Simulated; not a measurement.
# How the conductance of NbC/ScN/NbC changes with thickness, part 6 of 6

Wanted: T(E), the conductance and its decay constant for NbC/ScN/NbC. Both electrodes are NbC rock salt(111); the barrier is ScN rock salt(111) (N and N faces). In the first transport cell, after relaxation, the nearest pair of electrode and barrier is C–N at 2.31 Å, at a slant, at the lower face and C–N at 2.31 Å, at a slant, at the upper one. PBE all but closes the gap of ScN, so the layer may be no tunnel barrier here. All share a net of side 3.182 Å, which strains the lower electrode by +0.0 % and the barrier by -0.4 %, against typed lattice constants near PBE's. The first steps treat the bulk electrodes alone.

PBE DFT, plane waves, PAW files (the session's first sound run).

So far. Step 9 (Conductance on a fine mesh, atomic planes in the …): G = 3.4e13 S/m² (1/G = 0.0294 Ω µm²), 0.64 times the step before of this kind, a change inside the error estimates. The largest error estimate is 155 %, from the leads' potential steps. In the worse lead the potential repeats within 65 meV, which the program flags as too much for a lead, so G carries that doubt. Step 11 (Decay with thickness): From the end points alone, β = ln(3.43e+14 / 3.4e+13) / 10.30 Å = 2.31 / 10.30 Å = 0.22 Å⁻¹.

## Step 12: A check of the settings, 37 atoms

This step: PBE DFT, plane waves, PAW files; ballistic transmission by layer matching between semi-infinite leads; changed: output.transmission.e_range = [-3, 3], output.transmission.de = 0.035.

System of this step: NbC/ScN/NbC. The cell holds 37 atoms: 16 C, 14 Nb, 4 N and 3 Sc. Cell: a = 3.182 Å, b = 3.182 Å, c = 59.982 Å, α = 90.0°, β = 90.0°, γ = 120.0°. Regions: left electrode, 15 atoms (8 C and 7 Nb); barrier, 7 atoms (4 N and 3 Sc); right electrode, 15 atoms (8 C and 7 Nb). Vacuum lies along c.

This run repeats an earlier one, its twin (the spectrum run, 7 atomic planes between the electrodes), with two settings changed (output.transmission.e_range, output.transmission.de; files written aside). It is meant to test what the energy window and step decide. Where the input is shown as a difference, that is against the step before, not the twin.

File input.yaml:

```yaml
crystal:
  lattice:
    - [3.182, 0.0, 0.0]
    - [-1.591, 2.7556928348, 0.0]
    - [0.0, 0.0, 59.9818645333]
  atoms:
    - { symbol: C, position: [0.66666667, 0.33333333, 0.1167019407] }
    - { symbol: Nb, position: [0.0, 0.0, 0.1382348788] }
    - { symbol: C, position: [0.33333333, 0.66666667, 0.1597678168] }
    - { symbol: Nb, position: [0.66666667, 0.33333333, 0.1813007548] }
    - { symbol: C, position: [0.0, 0.0, 0.2028336928] }
    - { symbol: Nb, position: [0.33333333, 0.66666667, 0.2243666309] }
    - { symbol: C, position: [0.66666667, 0.33333333, 0.2458995689] }
    - { symbol: Nb, position: [0.0, 0.0, 0.2674325069] }
    - { symbol: C, position: [0.33333333, 0.66666667, 0.2889654449] }
    - { symbol: Nb, position: [0.66666667, 0.33333333, 0.3104983829] }
    - { symbol: C, position: [0.0, 0.0, 0.332031321] }
    - { symbol: Nb, position: [0.33333333, 0.66666667, 0.353564259] }
    - { symbol: C, position: [0.66666667, 0.33333333, 0.375097197] }
    - { symbol: Nb, position: [0.0, 0.0, 0.396630135] }
    - { symbol: C, position: [0.33333333, 0.66666667, 0.4145713001] }
    - { symbol: "N", position: [0.66666667, 0.33333333, 0.4379930323] }
    - { symbol: Sc, position: [0.0, 0.0, 0.4561079103] }
    - { symbol: "N", position: [0.33333333, 0.66666667, 0.4785407828] }
    - { symbol: Sc, position: [0.66666667, 0.33333333, 0.4999999997] }
    - { symbol: "N", position: [0.0, 0.0, 0.5214592417] }
    - { symbol: Sc, position: [0.33333333, 0.66666667, 0.543892092] }
    - { symbol: "N", position: [0.66666667, 0.33333333, 0.5620069883] }
    - { symbol: C, position: [0.0, 0.0, 0.5854286923] }
    - { symbol: Nb, position: [0.33333333, 0.66666667, 0.603369865] }
    - { symbol: C, position: [0.66666667, 0.33333333, 0.624902803] }
    - { symbol: Nb, position: [0.0, 0.0, 0.646435741] }
    - { symbol: C, position: [0.33333333, 0.66666667, 0.667968679] }
    - { symbol: Nb, position: [0.66666667, 0.33333333, 0.6895016171] }
    - { symbol: C, position: [0.0, 0.0, 0.7110345551] }
    - { symbol: Nb, position: [0.33333333, 0.66666667, 0.7325674931] }
    - { symbol: C, position: [0.66666667, 0.33333333, 0.7541004311] }
    - { symbol: Nb, position: [0.0, 0.0, 0.7756333691] }
    - { symbol: C, position: [0.33333333, 0.66666667, 0.7971663072] }
    - { symbol: Nb, position: [0.66666667, 0.33333333, 0.8186992452] }
    - { symbol: C, position: [0.0, 0.0, 0.8402321832] }
    - { symbol: Nb, position: [0.33333333, 0.66666667, 0.8617651212] }
    - { symbol: C, position: [0.66666667, 0.33333333, 0.8832980593] }
kpoints:
  mp_grid: { grid: [12, 12, 1] }
scf:
  occupations: { method: fermi_dirac, width: 0.1 }
  max_iter: 150
hamiltonian:
  xc: pbe
output:
  transmission:
    kmesh: [12, 12]
    e_range: [-3, 3]
    de: 0.035
    leads: [[6, 8], [29, 31]]
  dos: { projected: true, e_range: [-6, 5], de: 0.05 }
  write_potential: true
  write_density: true
  volumetric_format: npy
```

Command:

```
dft run input.yaml --threads 4 --pin off --max-ram 12288MiB --backend cpu --events-out ev --progress --plain --runs-dir out
```

Numbers of over 12 decimals in the logs are rounded to 6 here.

Log:

```text
[...]
Crystal: 37 atoms, lattice volume = 525.958 Å³
Basis set: ecut = 420 eV, 10365 PW (Γ)
Bands: 187, of which v1, the nominal top of the filled ones, is band 150 counted from 1 (149 counted from 0)
Symmetry: 12 space group operations
[...]
k-points: 19 of 144
[...]
SCF iter   1: F=—  HF=-75698.657786 eV  |F-HF|=—  |Δ(HF+E_count)|=         —  Δρ=1.32e-2  dr2=1.92e1  ethr=1.77e-3  ⟨swp⟩=6.2  Hψ=15565  notcnv=0
[...]
SCF iter  10: F=-75698.356301 eV  HF=-75698.356301 eV  |F-HF|=3.87e-8  |Δ(HF+E_count)|=   1.88e-8  Δρ=1.59e-6  dr2=4.20e-8  ethr=3.34e-11  ⟨swp⟩=9.2  Hψ=10082  notcnv=0
SCF 1 converged in 10 iterations: F = -75698.356301 eV  dr2 = 4.20e-8
[...]
transmission: 114 of 1140 steps passed
transmission: 228 of 1140 steps passed
[...]
transmission: 1140 of 1140 steps passed
[...]
SCF converged after 10 iterations
Free energy (F): -75698.356301 eV
[...]
Internal energy: -75697.751472 eV  (E = F + TS)
E sigma→0 (E₀):  -75698.053887 eV
Entropy (-TS):   -0.604830 eV (-16.347 meV/atom)
Fermi energy:    11.576424 eV
[...]
--- Band table (eV; the first three rows and the last of 19) ---
  k-point 0: bands = [... 146 lower, 11.0551, 11.3313, 11.4887, 11.4887, 11.4889, 11.4889, 11.5755, 11.5755, ... 33 higher]
  k-point 1: bands = [... 146 lower, 11.0786, 11.1652, 11.3890, 11.4689, 11.4742, 11.6534, 11.7125, 11.7184, ... 33 higher]
  k-point 2: bands = [... 146 lower, 11.1144, 11.1186, 11.1785, 11.2230, 11.3366, 11.4873, 11.5590, 11.6998, ... 33 higher]
  k-point 18: bands = [... 146 lower, 11.8036, 11.8036, 12.4052, 12.4053, 12.4309, 12.4309, 12.4314, 12.4314, ... 33 higher]
--- Transmission ---
  basis      : 85 plane waves across, 60 finite elements along
  points     : 19, standing for a mesh of 12 x 12
[...]
filled         : 2.3 meV under the level at which it is neutral
    channels       : 1.333333e0 a spin
[...]
slowest decay  : 0.3205 /Å at (0.3333, 0.3333)
[...]
filled         : 4.2 meV under the level at which it is neutral
    channels       : 1.333333e0 a spin
[...]
slowest decay  : 0.3210 /Å at (0.3333, 0.3333)
  junction   : crystal 0 to crystal 1, 15.93 to 43.82 Å
    transmission   : 2.084864e-1 a spin
[...]
resistance     : 4.3644e-3 Ω µm² beyond half of each lead's own
```

It took 4.4 min on 4 threads of Arm Neoverse V1, shared host; peak memory 3.6 GiB.

This step gave:

```
free energy                                         : -75698.3563 eV
Fermi energy                                        : 11.58 eV
transmission at the Fermi level (a spin, zone mean) : 0.2085
channels of the lower lead                          : 1.333
channels of the upper lead                          : 1.333
potential step in the lower lead                    : 64.8 meV
ballistic conductance of the lower lead             : 1.16e15 S/m²
potential step in the upper lead                    : 12.8 meV
ballistic conductance of the upper lead             : 1.16e15 S/m²
junction conductance                                : 1.91e14 S/m²
error estimates by source, in the log's order       : 0.4, 5.3, 40.1, 2250, 1.2 %
resistance-area product beyond the leads            : 0.004364 Ω um²
```

One spin. The transmission, zone mean by energy, zero at the Fermi level:

| energy (eV) | transmission, zone mean |
| --- | --- |
| -3.000 | 0.159 |
| -2.790 | 0.116 |
| -2.615 | 0.226 |
| -2.405 | 0.361 |
| -2.195 | 0.203 |
| -1.985 | 0.201 |
| -1.810 | 0.170 |
| -1.600 | 0.126 |
| -1.390 | 0.301 |
| -1.215 | 0.385 |
| -1.005 | 0.379 |
| -0.795 | 0.437 |
| -0.690 | 0.484 |
| -0.585 | 0.377 |
| -0.480 | 0.402 |
| -0.410 | 0.352 |
| -0.200 | 0.177 |
| -0.025 | 0.259 |
| 0.010 | 0.208 |
| 0.185 | 0.121 |
| 0.395 | 0.106 |
| 0.605 | 0.0571 |
| 0.815 | 0.0434 |
| 0.990 | 0.0346 |
| 1.200 | 0.0276 |
| 1.410 | 0.0139 |
| 1.585 | 0.00386 |
| 1.795 | 0.0704 |
| 2.005 | 0.224 |
| 2.215 | 0.131 |
| 2.390 | 0.0842 |
| 2.600 | 0.0462 |
| 2.810 | 0.0421 |

One spin. Table of open channels, zone mean by energy, zero at the Fermi level:

| energy (eV) | lower lead | upper lead |
| --- | --- | --- |
| -3.000 | 1 | 1 |
| -2.790 | 0.958 | 0.958 |
| -2.615 | 0.792 | 0.792 |
| -2.405 | 0.708 | 0.708 |
| -2.195 | 0.5 | 0.5 |
| -1.985 | 0.417 | 0.417 |
| -1.810 | 0.292 | 0.292 |
| -1.600 | 0.375 | 0.375 |
| -1.390 | 0.5 | 0.5 |
| -1.215 | 0.646 | 0.646 |
| -1.005 | 0.938 | 0.938 |
| -0.795 | 0.965 | 0.965 |
| -0.585 | 1.09 | 1.09 |
| -0.410 | 1.01 | 1.01 |
| -0.200 | 1.21 | 1.21 |
| 0.010 | 1.33 | 1.33 |
| 0.185 | 1.38 | 1.38 |
| 0.395 | 1.39 | 1.39 |
| 0.605 | 1.39 | 1.39 |
| 0.815 | 1.72 | 1.72 |
| 0.990 | 1.76 | 1.76 |
| 1.200 | 1.81 | 1.81 |
| 1.410 | 1.64 | 1.64 |
| 1.585 | 1.76 | 1.76 |
| 1.795 | 2.22 | 2.22 |
| 2.005 | 2.37 | 2.37 |
| 2.215 | 1.98 | 1.98 |
| 2.390 | 1.69 | 1.69 |
| 2.600 | 1.56 | 1.56 |
| 2.810 | 1.19 | 1.23 |

Transmission over k1 and k2. At 0.0100 eV from the Fermi level.

Ten even steps from '_' (0.000) to '@' (0.790):
```
__::..____..::__..____..
__..::%%%%%%::..________
____%%..****..%%________
____%%**@@__@@**%%____..
__..%%**__....__**%%..__
::::::..@@..==..@@..::::
____..%%**__....__**%%..
__..____%%**@@__@@**%%__
__________%%..****..%%__
__________..::%%%%%%::..
__..____..__::..____..::
::__________::__________
```
Columns: k1 (b1) from -0.5 to 0.417; rows upwards: k2 (b2) from -0.5 to 0.417.

Open channels of the lower lead over k1 and k2. At 0.0100 eV from the Fermi level.

Ten even steps from '_' (0.00) to '@' (3.00):
```
------****--------------
------**--**--------__--
******--------******----
--**----******----**----
----**--********--**----
--------****@@****------
------**--********--**--
------**----******----**
**----******--------****
----__--------**--**----
----------------****----
------**----------**----
```
Columns: k1 (b1) from -0.5 to 0.417; rows upwards: k2 (b2) from -0.5 to 0.417.

Projected DOS an atom over height of the atomic layer and energy from the Fermi level. Layers: C Nb C Nb C Nb C Nb C Nb C Nb C Nb C N Sc N Sc N Sc N C Nb C Nb C Nb C Nb C Nb C Nb C Nb C; projections on atoms miss part of the total, and the computed bands can run out at the top of the range; a column is the mean of 3 neighbouring layers, the last of those left over.

Ten even steps from '0' (0.00 states/eV) to '9' (1.98 states/eV), each cell a mean:
```
2435301335342
1323200223222
1313100122222
1323100223222
1212320512113
3212331412125
3111231411126
3111131311124
3111011111015
2100022001014
1000045100002
1000045100011
3111144211124
1111243311111
2221122212220
4323222222351
4666521366560
2999510499950
2554520645440
1212310321210
1222200122220
0222100022210
```
Columns: height of the atomic layer (Å) from 8.29 to 53.0 (not evenly spaced); rows upwards: energy from the Fermi level (eV) from -6 to 2.

The transmission at the Fermi level, both spins, is 0.417 against 0.451 in the twin: a change of -8 %, at 2.1 times the CPU time.

## Step 13: A check of the settings, 35 atoms

This step: PBE DFT, plane waves, PAW files; ballistic transmission by layer matching between semi-infinite leads; changed: output.transmission.e_range = [-0.1, 0.1], output.transmission.de = 0.1.

System of this step: NbC/ScN/NbC. The cell holds 35 atoms: 16 C, 14 Nb, 3 N and 2 Sc. Cell: a = 3.182 Å, b = 3.182 Å, c = 57.408 Å, α = 90.0°, β = 90.0°, γ = 120.0°. Regions: left electrode, 15 atoms (8 C and 7 Nb); barrier, 5 atoms (3 N and 2 Sc); right electrode, 15 atoms (8 C and 7 Nb). Vacuum lies along c.

This run repeats an earlier one, its twin (the conductance run, 5 atomic planes between the electrodes), with two settings changed (output.transmission.e_range, output.transmission.de; files written aside). It is meant to test what the energy window and step decide. Where the input is shown as a difference, that is against the step before, not the twin.

File input.yaml:

```yaml
crystal:
  lattice:
    - [3.182, 0.0, 0.0]
    - [-1.591, 2.7556928348, 0.0]
    - [0.0, 0.0, 57.4075353444]
  atoms:
    - { symbol: C, position: [0.66666667, 0.33333333, 0.1219352121] }
    - { symbol: Nb, position: [0.0, 0.0, 0.1444337528] }
    - { symbol: C, position: [0.33333333, 0.66666667, 0.1669322936] }
    - { symbol: Nb, position: [0.66666667, 0.33333333, 0.1894308343] }
    - { symbol: C, position: [0.0, 0.0, 0.211929375] }
    - { symbol: Nb, position: [0.33333333, 0.66666667, 0.2344279157] }
    - { symbol: C, position: [0.66666667, 0.33333333, 0.2569264564] }
    - { symbol: Nb, position: [0.0, 0.0, 0.2794249972] }
    - { symbol: C, position: [0.33333333, 0.66666667, 0.3019235379] }
    - { symbol: Nb, position: [0.66666667, 0.33333333, 0.3244220786] }
    - { symbol: C, position: [0.0, 0.0, 0.3469206193] }
    - { symbol: Nb, position: [0.33333333, 0.66666667, 0.36941916] }
    - { symbol: C, position: [0.66666667, 0.33333333, 0.3919177008] }
    - { symbol: Nb, position: [0.0, 0.0, 0.4144162415] }
    - { symbol: C, position: [0.33333333, 0.66666667, 0.4331619432] }
    - { symbol: "N", position: [0.66666667, 0.33333333, 0.4576339773] }
    - { symbol: Sc, position: [0.0, 0.0, 0.4765611818] }
    - { symbol: "N", position: [0.33333333, 0.66666667, 0.5000000128] }
    - { symbol: Sc, position: [0.66666667, 0.33333333, 0.5234388206] }
    - { symbol: "N", position: [0.0, 0.0, 0.5423660441] }
    - { symbol: C, position: [0.33333333, 0.66666667, 0.5668380489] }
    - { symbol: Nb, position: [0.66666667, 0.33333333, 0.5855837585] }
    - { symbol: C, position: [0.0, 0.0, 0.6080822992] }
    - { symbol: Nb, position: [0.33333333, 0.66666667, 0.63058084] }
    - { symbol: C, position: [0.66666667, 0.33333333, 0.6530793807] }
    - { symbol: Nb, position: [0.0, 0.0, 0.6755779214] }
    - { symbol: C, position: [0.33333333, 0.66666667, 0.6980764621] }
    - { symbol: Nb, position: [0.66666667, 0.33333333, 0.7205750028] }
    - { symbol: C, position: [0.0, 0.0, 0.7430735436] }
    - { symbol: Nb, position: [0.33333333, 0.66666667, 0.7655720843] }
    - { symbol: C, position: [0.66666667, 0.33333333, 0.788070625] }
    - { symbol: Nb, position: [0.0, 0.0, 0.8105691657] }
    - { symbol: C, position: [0.33333333, 0.66666667, 0.8330677064] }
    - { symbol: Nb, position: [0.66666667, 0.33333333, 0.8555662472] }
    - { symbol: C, position: [0.0, 0.0, 0.8780647879] }
kpoints:
  mp_grid: { grid: [12, 12, 1] }
scf:
  occupations: { method: fermi_dirac, width: 0.1 }
  max_iter: 150
hamiltonian:
  xc: pbe
output:
  transmission:
    kmesh: [30, 30]
    e_range: [-0.1, 0.1]
    de: 0.1
    leads: [[6, 8], [27, 29]]
```

Log:

```text
[...]
Crystal: 35 atoms, lattice volume = 503.385 Å³
Basis set: ecut = 420 eV, 9887 PW (Γ)
Bands: 177, of which v1, the nominal top of the filled ones, is band 142 counted from 1 (141 counted from 0)
Symmetry: 12 space group operations
[...]
k-points: 19 of 144
[...]
SCF iter   1: F=—  HF=-73175.025068 eV  |F-HF|=—  |Δ(HF+E_count)|=         —  Δρ=1.32e-2  dr2=1.97e1  ethr=1.77e-3  ⟨swp⟩=6.2  Hψ=14727  notcnv=0
[...]
SCF iter   9: F=-73174.755685 eV  HF=-73174.755685 eV  |F-HF|=6.57e-8  |Δ(HF+E_count)|=   1.36e-7  Δρ=2.18e-6  dr2=8.21e-8  ethr=3.53e-11  ⟨swp⟩=9.0  Hψ=12765  notcnv=0
SCF 1 converged in 9 iterations: F = -73174.755685 eV  dr2 = 8.21e-8
[...]
transmission: 448 of 4459 steps passed
transmission: 898 of 4459 steps passed
[...]
transmission: 4459 of 4459 steps passed
SCF converged after 9 iterations
Free energy (F): -73174.755685 eV
[...]
Internal energy: -73174.165178 eV  (E = F + TS)
E sigma→0 (E₀):  -73174.460431 eV
Entropy (-TS):   -0.590507 eV (-16.872 meV/atom)
Fermi energy:    11.536090 eV
[...]
--- Band table (eV; the first three rows and the last of 19) ---
  k-point 0: bands = [... 138 lower, 10.9921, 11.2230, 11.4431, 11.4431, 11.4480, 11.4480, 11.4522, 11.4522, ... 31 higher]
  k-point 1: bands = [... 138 lower, 11.0272, 11.0287, 11.3237, 11.3707, 11.4316, 11.6100, 11.6709, 11.6788, ... 31 higher]
  k-point 2: bands = [... 138 lower, 10.9734, 11.0565, 11.1348, 11.1856, 11.2251, 11.4563, 11.5132, 11.6686, ... 31 higher]
  k-point 18: bands = [... 138 lower, 11.7607, 11.7607, 12.3643, 12.3643, 12.3895, 12.3903, 12.3903, 12.3904, ... 31 higher]
--- Transmission ---
  basis      : 85 plane waves across, 49 finite elements along
  points     : 91, standing for a mesh of 30 x 30
[...]
channels       : 1.273333e0 a spin
[...]
slowest decay  : 0.1769 /Å at (0.3333, 0.3000)
[...]
channels       : 1.286667e0 a spin
[...]
slowest decay  : 0.1777 /Å at (0.3333, 0.3000)
  junction   : crystal 0 to crystal 1, 15.93 to 41.25 Å
    transmission   : 3.868289e-1 a spin
[...]
```

Run time: 90 s. Hardware: 4 threads; peak memory 2.8 GiB; 5.7 min of CPU time.

Numbers from this step:

```
free energy                                         : -73174.7557 eV
Fermi energy                                        : 11.54 eV
transmission at the Fermi level (a spin, zone mean) : 0.3868
channels of the lower lead                          : 1.273
channels of the upper lead                          : 1.287
potential step in the lower lead                    : 64.9 meV
potential step in the upper lead                    : 11.6 meV
```

One spin. Table of transmission, zone mean by energy, zero at the Fermi level:

| energy (eV) | transmission, zone mean |
| --- | --- |
| -0.1000 | 0.367 |
| 0.0000 | 0.387 |
| 0.1000 | 0.387 |

One spin. Open channels, zone mean against energy, zero at the Fermi level:

| energy (eV) | lower lead | upper lead |
| --- | --- | --- |
| -0.1000 | 1.25 | 1.25 |
| 0.0000 | 1.27 | 1.29 |
| 0.1000 | 1.27 | 1.27 |

Transmission over k1 and k2. At 0.0000 eV from the Fermi level.

Ten even steps from '0' (0.00) to '9' (1.01), each cell a mean:
```
222210032220012221000000000000
022222186575122221001221022200
002233268558523322000235005310
001233479757974422100002000200
014645778999997755354100023200
015779979999898979987520013300
016655999963035789974664001210
002875999532112245997588000000
001259999111221311189996111000
122224889521143611138987222211
222233779941256455225997533222
222223277983111652112697733222
000011269997011414211199984211
000000088699733211212399967710
001200056548998642135899945760
001330003567998987579998987651
000352000267566779999977765761
000100010000122558987897522100
001340052100122324775596233210
001332023310012222177678122221
100110000110012222104334001222
221000000000012221000000000012
```
Columns: k1 (b1) from -0.5 to 0.467; rows upwards: k2 (b2) from -0.5 to 0.467.

The transmission at the Fermi level, both spins, is 0.774 against 0.776 in the twin: no change within 1 %, at 0.54 times the CPU time.

## Step 14: Summary of results

| Item | Value |
| --- | --- |
| 1/G at 7.67 Å gap | 0.00291 Ω um² |
| 1/G at 18.0 Å gap | 0.0294 Ω um² |
| decay constant β | 0.23 Å⁻¹ |

In words: A fit of ln G against d gives β = 0.23 Å⁻¹, and step by step the slopes are 0.26, 0.26, 0.22 and 0.17 Å⁻¹. They differ by more than a fifth, so the fit is an average; how much of this is a real bend and how much error of the runs wasn't traced. At the Fermi level the layers of the barrier in the wide-window run (7 planes) hold from 0.088 to 0.92 states an eV and atom: none is empty there, through tails of the electrodes' states or through bands of its own. The program's largest error estimate on these conductances is 155 %, from the leads' potential steps, in the run that gave 3.4e13 S/m², so that value may be off by a large factor, and what is derived from it shares the doubt. In 5 of these 5 runs a lead's potential steps by more than 25 meV, which the program flags as too much. No spin-orbit coupling, phonons, disorder or image charges enter; the interfaces are ordered, one cell wide and lattice-matched by strain. Semilocal gaps are too small, which can bring a band edge of the barrier nearer to the Fermi level than it is.

[Logs are printed without paths, hosts, clocks, repeated set-up lines and the standing remarks that a program may print on its own settings, such as how far it seeks lower states.]

[Hosts, paths, dates, database ids (printed as entryN), source tags and the programs' standing remarks are cut or masked in the printed files.]
